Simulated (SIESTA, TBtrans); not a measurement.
# Transport through 7 atomic layers of Ge(001) between NiSi2(001) leads (relaxed at zero bias, lead layers held), part 3 of 3

A study of how the conductance of 7 atomic layers of Ge(001) between NiSi2(001) leads (relaxed at zero bias, lead layers held) changes with the level of theory. The current runs along the third cell vector; the first and last atoms are layers of the leads.

SIESTA 5.4.2 and TBtrans 5.4.2; PBE, numerical atomic orbitals (DZP), PseudoDojo norm-conserving files converted to PSML; other levels are named step by step (the session's first sound run).

So far, conductance (G₀): step 5 (T(E) at 0 V, case PBE, DZP, periodic) 0.182. Also open channels of the lead: step 5 0.984.

## 6. The junction at zero bias, case basis SZP

This step: PBE, numerical atomic orbitals (SZP), PseudoDojo norm-conserving files converted to PSML; periodic run of the junction (SIESTA 5.4.2).

Changed here: basis SZP. A smaller basis is cheaper as a rule and a larger one more complete; the conductance shows what that is worth. The electrode was run again at this level first.

Contents of DEV.fdf:

```
SystemLabel DEV
NumberOfAtoms 45
NumberOfSpecies 3
%block ChemicalSpeciesLabel
  1 28 Ni
  2 14 Si
  3 32 Ge
%endblock ChemicalSpeciesLabel
LatticeConstant 1.0 Ang
%block LatticeVectors
  3.846661 0.000000 0.000000
  0.000000 3.846661 0.000000
  0.000000 0.000000 44.632000
%endblock LatticeVectors
AtomicCoordinatesFormat Ang
%block AtomicCoordinatesAndAtomicSpecies
  0.000000 0.000000 0.680000 1
  1.923330 0.000000 2.040000 2
  0.000000 1.923330 2.040000 2
  1.923330 1.923330 3.400000 1
  1.923330 0.000000 4.760000 2
  0.000000 1.923330 4.760000 2
  0.000000 0.000000 6.120000 1
  1.923330 0.000000 7.480000 2
  0.000000 1.923330 7.480000 2
  1.923330 1.923330 8.840000 1
  1.923330 0.000000 10.200000 2
  0.000000 1.923330 10.200000 2
  -0.000000 -0.000000 11.508282 1
  1.923330 -0.000000 12.821080 2
  -0.000000 1.923330 12.823559 2
  1.923330 1.923332 14.145612 1
  1.923333 0.000002 15.383001 2
  0.000000 1.923330 15.540298 2
  0.000000 -0.000001 17.146588 3
  1.923331 0.000000 18.749752 3
  1.923331 1.923331 20.200103 3
  0.000000 1.923331 21.634563 3
  -0.000001 -0.000002 23.071324 3
  1.923329 0.000000 24.522372 3
  1.923330 1.923331 26.130364 3
  1.923336 0.000000 27.901882 2
  -0.000001 1.923337 27.738771 2
  0.000007 0.000019 29.141308 1
  1.923334 -0.000000 30.484420 2
  -0.000000 1.923338 30.483512 2
  1.923330 1.923331 31.811504 1
  1.923331 0.000000 33.131785 2
  -0.000000 1.923331 33.129698 2
  0.000000 0.000000 34.432000 1
  1.923330 0.000000 35.792000 2
  0.000000 1.923330 35.792000 2
  1.923330 1.923330 37.152000 1
  1.923330 0.000000 38.512000 2
  0.000000 1.923330 38.512000 2
  0.000000 0.000000 39.872000 1
  1.923330 0.000000 41.232000 2
  0.000000 1.923330 41.232000 2
  1.923330 1.923330 42.592000 1
  1.923330 0.000000 43.952000 2
  0.000000 1.923330 43.952000 2
%endblock AtomicCoordinatesAndAtomicSpecies
XC.Functional GGA
XC.Authors PBE
PAO.BasisSize SZP
PAO.EnergyShift 0.01 Ry
PAO.SplitNorm 0.15
Mesh.Cutoff 300 Ry
ElectronicTemperature 300 K
Spin non-polarized
MaxSCFIterations 200
SCF.MustConverge true
SCF.DM.Tolerance 0.0001
SCF.H.Tolerance 0.001 eV
SCF.Mixer.Method Pulay
SCF.Mixer.Weight 0.05
SCF.Mixer.History 10
WriteMullikenPop 1
%block kgrid.MonkhorstPack
  8 0 0 0.0
  0 8 0 0.0
  0 0 2 0.0
%endblock kgrid.MonkhorstPack
%block TS.Elecs
  Left
  Right
%endblock TS.Elecs
%block TS.Elec.Left
  HS ELEC.TSHS
  DM-init bulk
  chemical-potential Left
  semi-inf-direction -A3
  electrode-position 1
  bulk true
  Eta 0.0001 eV
  Out-of-core true
  tbt.Out-of-core false
%endblock TS.Elec.Left
%block TS.Elec.Right
  HS ELEC.TSHS
  DM-init bulk
  chemical-potential Right
  semi-inf-direction +A3
  electrode-position end -1
  bulk true
  Eta 0.0001 eV
  Out-of-core true
  tbt.Out-of-core false
%endblock TS.Elec.Right
%block TS.ChemPots
  Left
  Right
%endblock TS.ChemPots
%block TS.ChemPot.Left
  mu V/2
  contour.eq
    begin
      C-Left
      T-Left
    end
%endblock TS.ChemPot.Left
%block TS.Contour.C-Left
  part circle
  from -130.0 eV + V/2 to -10 kT + V/2
  points 40
  method g-legendre
%endblock TS.Contour.C-Left
%block TS.Contour.T-Left
  part tail
  from prev to inf
  points 10
  method g-fermi
%endblock TS.Contour.T-Left
%block TS.ChemPot.Right
  mu -V/2
  contour.eq
    begin
      C-Right
      T-Right
    end
%endblock TS.ChemPot.Right
%block TS.Contour.C-Right
  part circle
  from -130.0 eV - V/2 to -10 kT - V/2
  points 40
  method g-legendre
%endblock TS.Contour.C-Right
%block TS.Contour.T-Right
  part tail
  from prev to inf
  points 10
  method g-fermi
%endblock TS.Contour.T-Right
TS.Elecs.Neglect.Principal true
TS.Contours.Eq.Pole 2.5 eV
%block TS.Contours.nEq
  neq
%endblock TS.Contours.nEq
%block TS.Contour.nEq.neq
  part line
  from -|V|/2 - 5 kT to |V|/2 + 5 kT
  delta 0.02 eV
  method mid-rule
%endblock TS.Contour.nEq.neq
Diag.ParallelOverK true
SaveElectrostaticPotential true
DM.UseSaveDM true
SolutionMethod diagon
TS.HS.Save true
```

Launch:

```
> OMP_NUM_THREADS=1 mpirun -n 8 siesta DEV.fdf > szp.scf0.out
```

The log of the run:

```text
[...]
initatomlists: Number of atoms, orbitals, and projectors:     45   488   810
siesta: k-grid: Number of k-points = 77
Attempting to read DM from file... Failed...
InitMesh: MESH = 48 x 48 x 480 = 1105920
[...]
iscf     Eharris(eV)        E_KS(eV)     FreeEng(eV)     dDmax    Ef(eV) dHmax(eV)
[...]
scf:   26   -74768.760368   -74768.760368   -74768.791405  0.000049 -3.615711  0.001634
   scf:   27   -74768.760367   -74768.760368   -74768.791406  0.000059 -3.615599  0.001681
   scf:   28   -74768.760366   -74768.760367   -74768.791407  0.000031 -3.615522  0.001199
   scf:   29   -74768.760366   -74768.760367   -74768.791407  0.000012 -3.615489  0.000520
[...]
SCF Convergence by DM+H criterion
max |DM_out - DM_in|         :     0.0000124735
max |H_out - H_in|      (eV) :     0.0005202363
SCF cycle converged after 29 iterations
siesta:         Total =  -74768.760367
siesta:         Fermi =      -3.615489
Job completed
```

It took 2.8 min on 8 MPI ranks of Arm Neoverse V2, shared host; peak memory 2.6 GiB.

Numbers from this step:

* free energy: -74768.7914 eV
* Fermi energy: -3.615 eV
* orbitals: 488
* lead step: -0.05152 eV

Counted from each run's Fermi level, the end layer's on-site energies lie 0.052 eV from those of the bulk electrode, a step that scatters a little. The largest force on an atom between the electrode layers is 0.58 eV/Å.

## 7. T(E) at 0 V, case basis SZP

This step: PBE, numerical atomic orbitals (SZP), PseudoDojo norm-conserving files converted to PSML; Hamiltonian of the periodic cell between leads' self-energies (TBtrans 5.4.2).

Contents of TBT.fdf:

```
TS.Voltage 0 eV
TBT.HS DEV.TSHS
%block TBT.k
  14 0 0 0.0
  0 14 0 0.0
  0 0 1 0.0
%endblock TBT.k
%block TBT.Contour.line
  from -1.02 eV to 1.02 eV
  delta 0.04 eV
  method mid-rule
%endblock TBT.Contour.line
TBT.T.Bulk true
TBT.DOS.Gf true
TBT.T.Eig 0
TBT.Elecs.Eta 0.0001 eV
%include DEV.fdf
```

Launch:

```
> OMP_NUM_THREADS=1 mpirun -n 8 tbtrans TBT.fdf > szp.tbt0.out
```

The log of the run:

```text
[set-up: chosen lines alone; mixer, timer, moment and ruler lines and repeats of a warning are left out throughout]
                           *  WELCOME TO TBtrans  *
reinit: Reading from file TBT.fdf
reinit: System Label: DEV
tbt: Number of transport k-points = 100
tbt: Electronic temperature (reference)             =  300.0000 K
tbt: No applied bias
tbt:           >> Electrodes <<
tbt: >> Left
tbt:   Chemical shift                               =    0.000000 eV
tbt:   Electronic temperature                       =  300.000000 K
[...]
tbt:   Electronic temperature                       =  300.000000 K
tbt:   Electrode self-energy imaginary Eta          =  0.1000E-03 eV
ts:              >> TBtrans contour <<
 Left principal cell is perfect!
 Right principal cell is perfect!
Region (21): [A]-device
  [ 13 -- 33 ]
  [ 1 -- 12 ]
  [ 13 -- 19 ]
  [ 34 -- 45 ]
  [ 26 -- 33 ]
Region (4): [TRI] device region
tbt: [memory] sum of electrode and sparse: 17.602 MB
tbt: Estimated file size of DEV.TBT.nc: 9.562 MB
[...]
Currents (ensure entire Fermi function window):
Left -> Right, V [V] / I [A]:  0.00000     V /  0.00000     A
Left -> Right, V [V] / P [W]:  0.00000     V /  0.00000     W
```

Wall time 99 s (8 MPI ranks); peak memory 0.46 GiB.

This step gave:

```yaml
transmission_at_the_fermi_level: 0.1896
open_channels_of_the_lead: 1.025
conductance: 0.1831 G₀
conductance_per_area: 9.59e13 S/m²
```

One spin. Transmission against energy, zero at the Fermi level:

| energy (eV) | transmission |
| --- | --- |
| -1.000 | 0.358 |
| -0.920 | 0.325 |
| -0.800 | 0.295 |
| -0.720 | 0.289 |
| -0.600 | 0.217 |
| -0.520 | 0.197 |
| -0.440 | 0.183 |
| -0.320 | 0.125 |
| -0.240 | 0.160 |
| -0.160 | 0.214 |
| -0.040 | 0.170 |
| 0.000 | 0.190 |
| 0.040 | 0.195 |
| 0.160 | 0.185 |
| 0.240 | 0.155 |
| 0.320 | 0.183 |
| 0.440 | 0.243 |
| 0.520 | 0.211 |
| 0.600 | 0.211 |
| 0.720 | 0.275 |
| 0.800 | 0.302 |
| 0.920 | 0.282 |
| 1.000 | 0.288 |

The conductance is 0.183 G0, 0.58 % over that of the case PBE, DZP, periodic. Per area that is a resistance of 0.0104 Ω µm², or 8.52 fΩ m² once the contact resistance of the lead's 1.003 channels (thermal mean) is taken off.

## 8. Levels compared

This step: transmission of one junction over levels of basis, functional and code, with cost (SIESTA post-processed).

The levels are set side by side. They share one geometry, unless a row names other leads, so they differ by the settings that each row names.

Times from shared hosts. Ladder, by row:

| level | program | T at E_F, sum over listed spins | conductance (G0) | r.m.s. of T(E) from the first row | core-minutes, all zero-bias steps |
| --- | --- | --- | --- | --- | --- |
| PBE, DZP, periodic | TBtrans | 0.1772 | 0.1821 | 0 | 94.44 |
| basis SZP | TBtrans | 0.1896 | 0.1831 | 0.01872 | 37.56 |

1e-10 stands for smaller values and for energies where a level's lead has no channel. The transmission by energy, zero at the Fermi level:

| energy (eV) | PBE, DZP, periodic | basis SZP |
| --- | --- | --- |
| -1.000 | 0.359 | 0.358 |
| -0.920 | 0.333 | 0.325 |
| -0.800 | 0.315 | 0.295 |
| -0.720 | 0.300 | 0.289 |
| -0.600 | 0.231 | 0.217 |
| -0.520 | 0.202 | 0.197 |
| -0.440 | 0.190 | 0.183 |
| -0.320 | 0.136 | 0.125 |
| -0.240 | 0.170 | 0.160 |
| -0.160 | 0.253 | 0.214 |
| -0.040 | 0.191 | 0.170 |
| 0.000 | 0.177 | 0.190 |
| 0.040 | 0.180 | 0.195 |
| 0.160 | 0.186 | 0.185 |
| 0.240 | 0.194 | 0.155 |
| 0.320 | 0.206 | 0.183 |
| 0.400 | 0.219 | 0.219 |
| 0.440 | 0.202 | 0.243 |
| 0.520 | 0.209 | 0.211 |
| 0.600 | 0.241 | 0.211 |
| 0.720 | 0.330 | 0.275 |
| 0.800 | 0.292 | 0.302 |
| 0.920 | 0.280 | 0.282 |
| 1.000 | 0.298 | 0.288 |

## 9. What came out

```yaml
conductance_pbe_dzp_periodic: 0.182 G₀
conductance_basis_szp: 0.183 G₀
largest_force_component_left_on_a_free_atom_in_the_relaxation_shown_at_its_settings: 0.0855 eV/Å
```

What this shows: The conductance is 0.182 G0 by PBE, DZP, periodic and spans 0.182 (PBE, DZP, periodic) to 0.183 G0 (basis SZP) over the 2 levels of the ladder counted here; side tests aren't counted. So the choice hardly matters here. In the case PBE, DZP, periodic the junction passes 18 % of what the lead's channels allow. Among rungs that give a conductance the cost spans 38 to 94 core-minutes on shared hosts, where costs within about 30 % count as alike and the number of cycles enters too; among the ladder's rungs the cheapest within 10 % of the conductance by PBE, DZP, periodic is basis SZP, a match at the Fermi level that need not hold over the whole curve. In the case PBE, DZP, periodic T(E) doesn't run one way near the Fermi level; it lies from 0.16 to 0.20 within 0.08 eV. The transverse mesh and the energy step were not refined, so the conductance is not shown to be converged. The barrier is strained to the lead's lattice, with one termination and registry; semilocal functionals give it too small a gap. Of the session's 8 records, 1 is not shown: repeated electrode runs and relaxations, cycles of the same form as earlier ones, some side tests of settings, or summaries that rest on unsound runs.

[Logs are printed without paths, hosts, clocks, repeated set-up lines and the standing remarks that a program may print on its own settings, such as how far it seeks lower states.]

[Hosts, paths, dates, database ids (printed as entryN), source tags and the programs' standing remarks are cut or masked in the printed files.]

[The hand estimate by Mott's formula is printed only where it lies within 25 % of the full integral.]
